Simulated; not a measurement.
# Stack of 1T-VSeTe under Y2NF2 MXene, shifted by a third of the diagonal in a perpendicular field

Wanted: the out-of-plane response of the stack of 1T-VSeTe under Y2NF2 MXene, shifted by a third of the diagonal. A positive field points along +c.

Program: an electronic-structure code. Level of theory: plane-wave DFT, PBE+U-D4, built-in PAW. Results are calculated unless marked as measured.

**1. The structure**

The cell holds 8 atoms: 1 Te, 1 V, 1 Se, 2 F, 2 Y and 1 N. Its edges and angles: a = 3.436 Å, b = 3.436 Å, c = 53.977 Å, α = 90.0°, β = 90.0°, γ = 120.0°. Regions: layer 1: 1T-VSeTe, 3 atoms (1 Te, 1 V and 1 Se); layer 2: Y2NF2 MXene, 5 atoms (2 F, 2 Y and 1 N). Vacuum lies along c.

**2. Relaxation**

The starting cell is a guess, so the in-plane lattice and the atoms are relaxed first, with the slab cut off from its images along the normal.

Input file input.yaml:

```yaml
crystal:
  lattice:
    - [3.43563, 0.0, 0.0]
    - [-1.717815, 2.975342858, 0.0]
    - [0.0, 0.0, 53.9773463111]
  atoms:
    - { symbol: Te, position: [0.6666666667, 0.3333333333, 0.3936836738] }
    - { symbol: V, position: [0.0, 0.0, 0.4293661655], spin: 1.0 }
    - { symbol: Se, position: [0.3333333333, 0.6666666667, 0.4600456914] }
    - { symbol: F, position: [0.6666666667, 0.3333333333, 0.513771934] }
    - { symbol: "Y", position: [0.0, 0.0, 0.5351444353], spin: 1.0 }
    - { symbol: "N", position: [0.3333333333, 0.6666666667, 0.56004413] }
    - { symbol: "Y", position: [0.6666666667, 0.3333333333, 0.5849438248], spin: 1.0 }
    - { symbol: F, position: [0.0, 0.0, 0.6063163262] }
  periodic: [true, true, false]
magnetization:
  spin_polarized: true
kpoints:
  mp_grid: { grid: [12, 12, 1] }
hamiltonian:
  xc: pbe
  dispersion: d4
  hubbard: { sites: [{ species: V, l: d, u_eff: 4.0 }] }
scf:
  occupations: { method: fermi_dirac, width: 0.05 }
  convergence: { dr2_threshold: 1.0e-09 }
relax:
  f_tol: 0.004
  max_steps: 90
  cell: {}
output:
  write_potential: true
  write_density: true
  volumetric_format: npy
```

The run is started by

```console
$ dft run input.yaml --threads 8 --pin off --max-ram 12288MiB --backend cpu --events-out ev --progress --plain --runs-dir out
```

Numbers of over 12 decimals in the logs are rounded to 6 here.

Output:

```text
Warning: relax.cell: scf.convergence.dr2_threshold = 1e-9 eV is looser than the 1.73431806125e-10 eV advised for a relaxation that steers and ends on the stress (1e-10 eV for each atom of the cell: 8, times the square of relax.cell.stress_2d_tol = 0.05 N/m over 21.5 Å (the atoms' height at the walk's start and 5 Å past either face), 2.328e-2 GPa, over a crystal's default 0.05). What an SCF threshold leaves in a stress goes as its square root, and in the free energy as the threshold itself, and one threshold admits the most on a small cell: [figures from the program's tests cut] Set scf.convergence.dr2_threshold to 1.73431806125e-10 eV or tighter. [rest of the remark cut]
Te: projections on atomic orbitals take those of the free atom [Kr] 4d10 5s2 5p4, of charge +0.00 (hamiltonian.pseudopotentials.projection_atoms); the dataset's partial waves leave at most 7.8e-6 of an orbital's norm unspanned inside its sphere
V: projections on atomic orbitals take those of the free atom [Ne] 3s2 3p6 3d3 4s2, of charge +0.00 (hamiltonian.pseudopotentials.projection_atoms); the dataset's partial waves leave at most 5.8e-7 of an orbital's norm unspanned inside its sphere
Se: projections on atomic orbitals take those of the free atom [Ar] 3d10 4s2 4p4, of charge +0.00 (hamiltonian.pseudopotentials.projection_atoms); the dataset's partial waves leave at most 2.3e-6 of an orbital's norm unspanned inside its sphere
F: projections on atomic orbitals take those of the free atom [He] 2s2 2p5, of charge +0.00 (hamiltonian.pseudopotentials.projection_atoms); the dataset's partial waves leave at most 1.6e-8 of an orbital's norm unspanned inside its sphere
Y: projections on atomic orbitals take those of the free atom [Ar 3d10] 4s2 4p6 4d1 5s2, of charge +0.00 (hamiltonian.pseudopotentials.projection_atoms); the dataset's partial waves leave at most 3.7e-6 of an orbital's norm unspanned inside its sphere
N: projections on atomic orbitals take those of the free atom [He] 2s2 2p3, of charge +0.00 (hamiltonian.pseudopotentials.projection_atoms); the dataset's partial waves leave at most 9.3e-9 of an orbital's norm unspanned inside its sphere
Engine: dft, aarch64-unknown-linux-gnu
Pseudopotentials: kind: paw
Pseudopotential: Te, paw, valence charge 16, recommended cutoff 420 eV (normal), Te.paw
Pseudopotential: V, paw, valence charge 13, recommended cutoff 420 eV (normal), V.paw
Pseudopotential: Se, paw, valence charge 16, recommended cutoff 420 eV (normal), Se.paw
Pseudopotential: F, paw, valence charge 7, recommended cutoff 420 eV (normal), F.paw
Pseudopotential: Y, paw, valence charge 11, recommended cutoff 420 eV (normal), Y.paw
Pseudopotential: N, paw, valence charge 5, recommended cutoff 420 eV (normal), N.paw
Functional definition: PBE
  parameter kappa = 0.804
  parameter beta = 0.066725
  exchange = pbe_x(kappa = kappa, mu = beta*pi^2/3)
  correlation = pbe_c(beta = beta)
Crystal: 8 atoms, lattice volume = 551.766 Å³
Basis set: ecut = 420 eV, 10729 PW (Γ), exchange–correlation on 48×48×750 points (8 copies of the dense FFT grid, shifted against one another)
Bands: 54, of which v1, the nominal top of the filled ones, is band 43 counted from 1 (42 counted from 0)
Symmetry: 6 space group operations
Space group: P3m1 (ITA 156), of the structure as read, at distance tolerance 8.2e-5 Å
Magnetic group: BNS 156.49 (UNI 1279), of the structure as read, at distance tolerance 8.2e-5 Å
k-points: 19 of 144 (time reversal used)
Non-local potential: Te, projectors of the file, l = 0: 2, l = 1: 2, l = 2: 2, l = 3: 2
Non-local potential: V, projectors of the file, l = 0: 3, l = 1: 2, l = 2: 3, l = 3: 1
Non-local potential: Se, projectors of the file, l = 0: 2, l = 1: 2, l = 2: 3, l = 3: 1
Non-local potential: F, projectors of the file, l = 0: 2, l = 1: 2, l = 2: 1
Non-local potential: Y, projectors of the file, l = 0: 3, l = 1: 2, l = 2: 2, l = 3: 1
Non-local potential: N, projectors of the file, l = 0: 2, l = 1: 2, l = 2: 1
PAW form: soft (Blöchl's): semilocal exchange-correlation on the pseudo side does not see the compensation charge
PAW one-centre angular grid: Te, 590 points (default); XC on 64 Gauss nodes
PAW one-centre angular grid: V, 590 points (default); XC on 64 Gauss nodes
PAW one-centre angular grid: Se, 590 points (default); XC on 64 Gauss nodes
PAW one-centre angular grid: F, 110 points (default); XC on 64 Gauss nodes
PAW one-centre angular grid: Y, 590 points (default); XC on 64 Gauss nodes
PAW one-centre angular grid: N, 110 points (default); XC on 64 Gauss nodes
Initial density: superposition of atomic densities (neutral atoms: chi_scale 0, normalization atom)
Starting moments: Σ|m| = 3 μB on 3 of 8 sites
Initial wavefunctions: pseudopotential atomic-orbital guess
Functional: x = pbe(κ = 0.804, μ = 0.219515), c = pbe(β = 0.066725)
SCF iter   1: F=—  HF=-25072.141707 eV  |F-HF|=—  |Δ(HF+E_count)|=         —  Δρ=2.77e-2 (↑2.50e-2 ↓2.77e-2)  dr2=6.27e1  dr2_m=2.08e-1  M=1.370 μB ∫|m|=1.925 μB  β_m=0.30  ethr=3.10e-3  ⟨swp⟩=14.4  Hψ=12438  notcnv=0
preconditioner: auto → none  [metal: Δε(μ)=0.055 eV  Ē_g=9.330 eV  σ=0.050 eV  W_gap=0.26  n_scr=34 (ndim 8)  ℏωp=9.7 eV  f_vac=0.718  D(μ)=2.68/eV (n_scr^D=16)  sad-step TF]
SCF iter   2: F=—  HF=-25068.549281 eV  |F-HF|=—  |Δ(HF+E_count)|=    3.59e0  Δρ=2.46e-2 (↑2.46e-2 ↓1.13e-2)  dr2=1.35e1  dr2_m=8.25e-1  M=1.906 μB ∫|m|=2.674 μB  β_m=0.30  ethr=3.10e-3  ⟨swp⟩=4.1  Hψ=4880  notcnv=0  defer=89
SCF iter   3: F=—  HF=-25072.589316 eV  |F-HF|=—  |Δ(HF+E_count)|=    4.04e0  Δρ=2.30e-2 (↑2.30e-2 ↓1.98e-2)  dr2=1.28e2  dr2_m=8.95e-2  M=1.538 μB ∫|m|=2.041 μB  β_m=0.30  ethr=3.10e-3  ⟨swp⟩=12.4  Hψ=10989  notcnv=0  defer=190
SCF iter   4: F=—  HF=-25105.580009 eV  |F-HF|=—  |Δ(HF+E_count)|=    3.30e1  Δρ=6.18e-2 (↑6.18e-2 ↓4.22e-2)  dr2=5.29e3  dr2_m=1.14e0  M=0.442 μB ∫|m|=0.615 μB  β_m=0.30  ethr=3.10e-3  ⟨swp⟩=13.9  Hψ=10695  notcnv=0  defer=182
SCF iter   5: F=—  HF=-25068.984281 eV  |F-HF|=—  |Δ(HF+E_count)|=    3.66e1  Δρ=1.80e-2 (↑1.80e-2 ↓1.30e-2)  dr2=5.03e1  dr2_m=8.49e-1  M=1.952 μB ∫|m|=2.302 μB  β_m=0.30  ethr=3.10e-3  ⟨swp⟩=11.1  Hψ=8628  notcnv=0  defer=102
SCF iter   6: F=—  HF=-25067.774422 eV  |F-HF|=—  |Δ(HF+E_count)|=    1.21e0  Δρ=1.70e-2 (↑1.70e-2 ↓9.78e-3)  dr2=3.15e1  dr2_m=7.49e-1  M=2.161 μB ∫|m|=2.657 μB  β_m=0.30  ethr=3.10e-3  ⟨swp⟩=6.5  Hψ=4386  notcnv=0  defer=123
[...]
SCF iter  38: F=—  HF=-25068.295328 eV  |F-HF|=—  |Δ(HF+E_count)|=   2.35e-9  Δρ=2.45e-7 (↑2.45e-7 ↓2.23e-7)  dr2=5.40e-9  dr2_m=2.02e-10  M=1.873 μB ∫|m|=2.756 μB  β_m=0.57  ethr=5.50e-12  ⟨swp⟩=3.1  Hψ=3443  notcnv=0  defer=131
iter 39 met the thresholds in force, and the SCF goes on: an eigenvalue changes by 0.17 meV, over its tolerance of 0.06 meV (output.eigenvalues, Limitations)
SCF iter  39: F=-25068.295328 eV  HF=-25068.295328 eV  |F-HF|=8.33e-10  |Δ(HF+E_count)|=  4.26e-10  Δρ=1.88e-7 (↑1.88e-7 ↓1.36e-7)  dr2=6.15e-10  dr2_m=7.50e-11  M=1.873 μB ∫|m|=2.756 μB  β_m=0.50  ethr=1.16e-12  ⟨swp⟩=2.7  Hψ=5942  notcnv=0
SCF iter  40: F=-25068.295328 eV  HF=-25068.295328 eV  |F-HF|=2.12e-9  |Δ(HF+E_count)|=  5.49e-10  Δρ=1.29e-7 (↑1.29e-7 ↓1.08e-7)  dr2=1.63e-9  dr2_m=4.08e-11  M=1.873 μB ∫|m|=2.756 μB  β_m=0.41  ethr=1.00e-12  ⟨swp⟩=2.8  Hψ=2881  notcnv=0  defer=131  recentre
SCF iter  41: F=-25068.295328 eV  HF=-25068.295328 eV  |F-HF|=9.46e-11  |Δ(HF+E_count)|=  3.42e-10  Δρ=1.10e-7 (↑1.10e-7 ↓6.79e-8)  dr2=5.97e-10  dr2_m=2.54e-11  M=1.873 μB ∫|m|=2.756 μB  ethr=1.00e-12  ⟨swp⟩=1.9  Hψ=5272  notcnv=0
SCF 1 converged in 41 iterations: F = -25068.295328 eV  dr2 = 5.97e-10
Symmetry: 2 space group operations
k-points: 43 of 144 (time reversal used)
Initial density: read from a saved state, or passed on in memory by an earlier SCF of this step, an earlier step, the calling program or the single point that the run made first
Initial wavefunctions: those read from a saved state, or passed on in memory by an earlier step or the calling program
iter 1 solved again at ethr=1.00e-12 eV; its pass at ethr=1.16e-6 eV (dr2=5.91e-10 eV) is discarded
SCF iter   1: F=—  HF=-25068.295328 eV  |F-HF|=—  |Δ(HF+E_count)|=         —  Δρ=1.09e-7 (↑1.09e-7 ↓6.84e-8)  dr2=5.91e-10  dr2_m=2.57e-11  M=1.873 μB ∫|m|=2.756 μB  ethr=1.00e-12  ⟨swp⟩=1.6  Hψ=29384  notcnv=0
preconditioner: auto → none  [metal: Δε(μ)=0.021 eV  Ē_g=8.538 eV  σ=0.050 eV  W_gap=0.11  n_scr=34 (ndim 8)  ℏωp=9.4 eV  f_vac=0.742  D(μ)=3.02/eV (n_scr^D=16)]
SCF iter   2: F=—  HF=-25068.295329 eV  |F-HF|=—  |Δ(HF+E_count)|=   3.80e-7  Δρ=1.07e-5 (↑1.07e-5 ↓5.01e-6)  dr2=4.07e-6  dr2_m=5.19e-8  M=1.873 μB ∫|m|=2.756 μB  ethr=1.16e-6  ⟨swp⟩=1.0  Hψ=13133  notcnv=0
SCF iter   3: F=—  HF=-25068.295328 eV  |F-HF|=—  |Δ(HF+E_count)|=   3.83e-7  Δρ=8.58e-7 (↑8.58e-7 ↓5.16e-7)  dr2=6.29e-8  dr2_m=5.67e-10  M=1.873 μB ∫|m|=2.756 μB  ethr=5.21e-9  ⟨swp⟩=1.0  Hψ=9656  notcnv=0
SCF iter   4: F=—  HF=-25068.295328 eV  |F-HF|=—  |Δ(HF+E_count)|=   3.44e-9  Δρ=1.49e-7 (↑1.49e-7 ↓1.10e-7)  dr2=1.80e-9  dr2_m=1.11e-11  M=1.873 μB ∫|m|=2.756 μB  ethr=7.67e-11  ⟨swp⟩=1.0  Hψ=9652  notcnv=0
SCF iter   5: F=—  HF=-25068.295328 eV  |F-HF|=—  |Δ(HF+E_count)|=  6.18e-11  Δρ=3.84e-8 (↑3.84e-8 ↓2.11e-8)  dr2=4.22e-10  dr2_m=8.94e-13  M=1.873 μB ∫|m|=2.756 μB  ethr=1.16e-12  ⟨swp⟩=1.6  Hψ=9890  notcnv=0
SCF iter   6: F=-25068.295328 eV  HF=-25068.295328 eV  |F-HF|=4.00e-10  |Δ(HF+E_count)|=  1.86e-10  Δρ=2.43e-8 (↑2.43e-8 ↓1.19e-8)  dr2=7.63e-11  dr2_m=4.00e-13  M=1.873 μB ∫|m|=2.756 μB  ethr=1.00e-12  ⟨swp⟩=1.0  Hψ=9665  notcnv=0
a single-point calculation of the run's input, under the relaxation's own `scf.mixing.negative_modes` where the relaxation goes by `scf.lower_state_search: light` itself or types `scf.max_iter`, was made at the relaxed geometry, from the atoms, in 47 SCF iterations in all. It converged +0.0 meV from the relaxation's final energy, with moments (-0.13, 1.97, -0.16, 0.00, 0.00, 0.00, 0.00, 0.00 Bohr magnetons, atom by atom), which does not count as lower, and the relaxation's result stands. No further magnetic order was relaxed to its end, and one can end lower (see `relax.adjacent_minimum`).
SCF converged after 14 iterations
an eigenvalue changed by more than its tolerance at an iteration that met the thresholds in force, so the SCF went on 4 times, its first undamped step at iteration 9: the last check found none over its tolerance
Magnetization: 1.8729 μB (43.9365 up, 42.0635 down)
Absolute magnetization: 2.7459 μB (∫|ρ↑−ρ↓|, with the PAW one-centre terms)
Spin contamination: 0.2735 ħ² per cell (⟨S²⟩ above its minimum at these occupations)
Per-site moments (μB) at R_I (Å): [(-0.129670, 1.169457), (1.972844, 1.035346), (-0.157732, 1.035346), (-0.00295244, 0.934917), (-0.000494393, 0.934917), (-0.000250071, 1.000147), (-0.000307292, 0.979370), (-5.6263262333794587e-5, 0.979370)]
Free energy (F): -25068.295328 eV
Harris-Foulkes:  -25068.295328 eV  (|F-HF|=2.95e-10)
Internal energy: -25068.272538 eV  (E = F + TS)
E sigma→0 (E₀):  -25068.283933 eV
Entropy (-TS):   -0.022791 eV (-2.849 meV/atom)
Fermi energy:    -3.810947 eV
--- Per-component energies (eV) ---
  E_band       = -2304.776443
  E_kinetic    = 1791.658793
  E_local      = -583011.380724  (includes V_loc(G=0)·N_el)
  E_nonlocal   = -657.667231
  E_hartree    = 290621.515942
  E_xc         = -928.555962
  E_vxc        = -1050.969536  (∫ρ·V_xc dr)
  E_hubbard    = 2.413248  (on-site DFT+U / exact-exchange correction)
  E_vhub       = -2.488780  (the Hubbard potential's part of the band-sum identity)
  E_paw        = -13866.145400  (= ΣΔE_a)
  E_vpaw       = -616.964875  (= ΣTr[D̂ρ^β])
  E_aug_tail   = 0.003700  (compensation charges beyond the density's cutoff)
  E_ewald      = 280981.815692
  E_disp       = -1.930595  (pairwise vdW)
  E_smearing   = -0.022791  (= −TS)
  E_closure    = -0.000000  (closes the sum)
  Σ components = -25068.295328   (vs F -25068.295328, Δ=0.00e0)
--- Forces (eV/Å), atoms counted from 1 ---
  atom   1  Te     0.00000000     0.00000000     0.00016611
  atom   2  V      0.00000000     0.00000000    -0.00128647
  atom   3  Se    -0.00000000    -0.00000000     0.00135231
  atom   4  F     -0.00000000    -0.00000000    -0.00067944
  atom   5  Y     -0.00000000    -0.00000000    -0.00036112
  atom   6  N      0.00000000     0.00000000     0.00050710
  atom   7  Y     -0.00000000    -0.00000000    -0.00095260
  atom   8  F      0.00000000     0.00000000     0.00125361
  max |Σ_I F_I| component: 5.10e-7 eV/Å
--- 2D stress c σ (N/m, compression-positive) ---
        0.012486       0.000000       0.000000
        0.000000       0.012486      -0.000000
        0.000000      -0.000000       0.000000
  P = ½ c Tr σ = 0.0125 N/m
--- Band table (eV; the first three rows and the last of 38) ---
  k-point 0 ↑: bands = [... 39 lower, -5.7920, -5.7146, -5.7146, -3.0821, -2.7981, -2.6375, -2.6375, -2.3815, ... 7 higher]
  k-point 1 ↑: bands = [... 39 lower, -6.1167, -5.7441, -5.3939, -3.2769, -2.9136, -2.7155, -2.5374, -2.5087, ... 7 higher]
  k-point 2 ↑: bands = [... 39 lower, -6.4322, -5.7872, -5.1658, -4.2503, -3.3176, -2.7160, -2.6728, -2.3720, ... 7 higher]
  k-point 18 ↓: bands = [... 39 lower, -6.9513, -6.0064, -5.4994, -2.6626, -2.3095, -2.1544, -1.0944, -1.0148, ... 7 higher]
  the weakly bound empty levels are not read free of the cell's end (hubbard_term)
--- Relaxed structure (17 steps of the walk, 16 accepted, 2 SCFs on fresh bases) ---
  F+E_penalty+E_count = -25068.29532847 eV   max|allowed force component| = 1.352e-3 eV/Å   (the final SCF, on the basis selected at the relaxed cell)
  cell:  # Å, volume = 587.0210 Å³
    - [3.543690, 0, 0]
    - [-1.771845, 3.068926, 0]
    - [0, 0, 53.9773463111]
  atoms:
    - { symbol: Te, position: [0.666667, 0.333333, 0.403212] }
    - { symbol: V, position: [2.077290938857334e-17, -8.566723612728062e-17, 0.439571] }
    - { symbol: Se, position: [0.333333, 0.666667, 0.466507] }
    - { symbol: F, position: [0.666667, 0.333333, 0.511119] }
    - { symbol: Y, position: [1.534677600145015e-17, -9.6519502901527e-17, 0.529185] }
    - { symbol: N, position: [0.333333, 0.666667, 0.554399] }
    - { symbol: Y, position: [0.666667, 0.333333, 0.578503] }
    - { symbol: F, position: [1.55021179863157e-17, -9.62088189317959e-17, 0.600820] }
```

The job ended after 54 min (8 threads of Arm Neoverse N1, shared host; peak memory 6 GiB).

Relaxation path:

```csv
step,energy less that of the first step (eV),largest force component (eV/Å),volume (Å³)
1,0.0000,1.3842,551.77
2,-0.1780,0.7743,579.21
3,-0.1079,1.0357,581.25
4,-0.2224,0.0544,576.84
5,-0.2348,0.1300,576.18
6,-0.2421,0.1233,579.13
7,-0.2438,0.0446,581.28
8,-0.2437,0.0419,583.23
9,-0.2436,0.0279,583.85
10,-0.2436,0.0164,583.70
11,-0.2436,0.0085,583.77
12,-0.2436,0.0037,583.78
13*,-0.2614,0.0044,583.78
14,-0.2609,0.0524,586.00
15,-0.2610,0.0287,586.24
16,-0.2610,0.0092,586.53
17,-0.2610,0.0055,586.72
18,-0.2609,0.0014,587.02
19*,-0.2621,0.0014,587.02
19*,-0.2621,0.0014,587.02
```

Relaxation steps marked * repeat the geometry before them on a plane-wave basis chosen anew for their cell, so energy and pressure can jump there. Relaxation step 3 was tried and not accepted.

| cell as run | before | after | change |
| --- | --- | --- | --- |
| a (Å) | 3.436 | 3.544 | +3.1 % |
| b (Å) | 3.436 | 3.544 | +3.1 % |

The atoms that moved most (Å, along periodic axes as changes of fractional coordinates times the final cell, across vacuum about the mean position):

```
atom     dx     dy      dz  length
  V2  0.000  0.000   0.551   0.551
 Te1  0.000  0.000   0.514   0.514
 Se3  0.000  0.000   0.349   0.349
  Y7  0.000  0.000  -0.348   0.348
  Y5  0.000  0.000  -0.322   0.322
  N6  0.000  0.000  -0.305   0.305
  F8  0.000  0.000  -0.297   0.297
  F4  0.000  0.000  -0.143   0.143
```

This step gave:

* energy at zero smearing: -25068.2839 eV
* total moment: 1.873 μB
* site moments: -0.1297, 1.973, -0.1577, -0.002952, -4.94e-4, -2.50e-4, -3.07e-4, -5.63e-5 μB

Site moment by atom:

```csv
atom,site moment (μB)
Te1,-0.13
V2,1.97
Se3,-0.16
F4,0.00
Y5,0.00
N6,0.00
Y7,0.00
F8,0.00
```

The lattice constant a goes from 3.436 to 3.544 Å.

[end of part 1 of 5]

[Logs are printed without paths, hosts, clocks, repeated set-up lines and the standing remarks that a program may print on its own settings, such as how far it seeks lower states.]

[Hosts, paths, dates, database ids (printed as entryN), source tags and the programs' standing remarks are cut or masked in the printed files.]

[Maps of the electrostatic potential energy from the program leave out the sawtooth potential of an applied field or a dipole correction, so their vacuum need not be flat; planar profiles and work functions include it.]
